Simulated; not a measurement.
The system is armchair BAs nanoribbon (N = 7, H edges).

The structure is that after relaxation.

The cell holds 18 atoms: 7 B, 7 As and 4 H. Cell: a = 19.783 Å, b = 7.000 Å, c = 5.992 Å, α = 90.0°, β = 90.0°, γ = 90.0°. Vacuum lies along a and b. The structure's axis is c.

```xyz
18
Lattice="19.7830 0.0000 0.0000 0.0000 7.0000 0.0000 0.0000 0.0000 5.9925" Properties=species:S:1:pos:R:3
B     4.8430    3.5000    6.0089
B     8.2041    3.5000    0.0177
B    11.5784    3.5000    0.0177
B    14.9396    3.5000    6.0089
As    4.9268    3.5000    1.9330
As    8.2100    3.5000    2.0047
As   11.5725    3.5000    2.0047
As   14.8558    3.5000    1.9330
H     3.6131    3.5000    2.6631
H    16.1694    3.5000    2.6631
B     6.5344    3.5000    3.0254
B     9.8913    3.5000    3.0234
B    13.2481    3.5000    3.0254
As    6.5197    3.5000    5.0099
As    9.8913    3.5000    5.0021
As   13.2629    3.5000    5.0099
H     3.7802    3.5000    5.4654
H    16.0024    3.5000    5.4654
```

Level of theory: DFT PBE, plane waves, PAW; relaxation at a fixed period. Settings: stretch 1.02, cutoff 420 eV, 1×1×11 k-mesh, Fermi-Dirac occupations, smearing width 0.05 eV, PAW set soft 2. Values taken over the cell's volume include its vacuum.

What does the calculation give for the electronic bands?

The 130 valence electrons fill 65 bands exactly, which allows a gap. The path shows a direct gap of 1.17 eV (valence top at Γ, conduction bottom at Γ).

Electronic bands along the path, in eV, zero at the Fermi level; v1 is the highest filled band, c1 the lowest empty one:

| point | v4 | v3 | v2 | v1 | c1 | c2 | c3 | c4 |
| --- | --- | --- | --- | --- | --- | --- | --- | --- |
| Γ | -1.58 | -1.31 | -0.77 | -0.58 | 0.59 | 0.64 | 0.95 | 1.80 |
| halfway | -2.10 | -1.65 | -1.48 | -1.11 | 1.07 | 1.47 | 1.69 | 2.04 |
| Z | -2.55 | -2.00 | -1.80 | -1.43 | 1.27 | 1.73 | 2.09 | 2.11 |

Run time: 2 min on 4 threads of Arm Neoverse V2, shared host (relaxation of atoms and bands, PBE, B7As7H4, 18 atoms, k-mesh 1×1×11, cutoff 420 eV).

[Logs are printed without paths, hosts, clocks, repeated set-up lines and the standing remarks that a program may print on its own settings, such as how far it seeks lower states.]

[Hosts, paths, dates, database ids (printed as entryN), source tags and the programs' standing remarks are cut or masked in the printed files.]
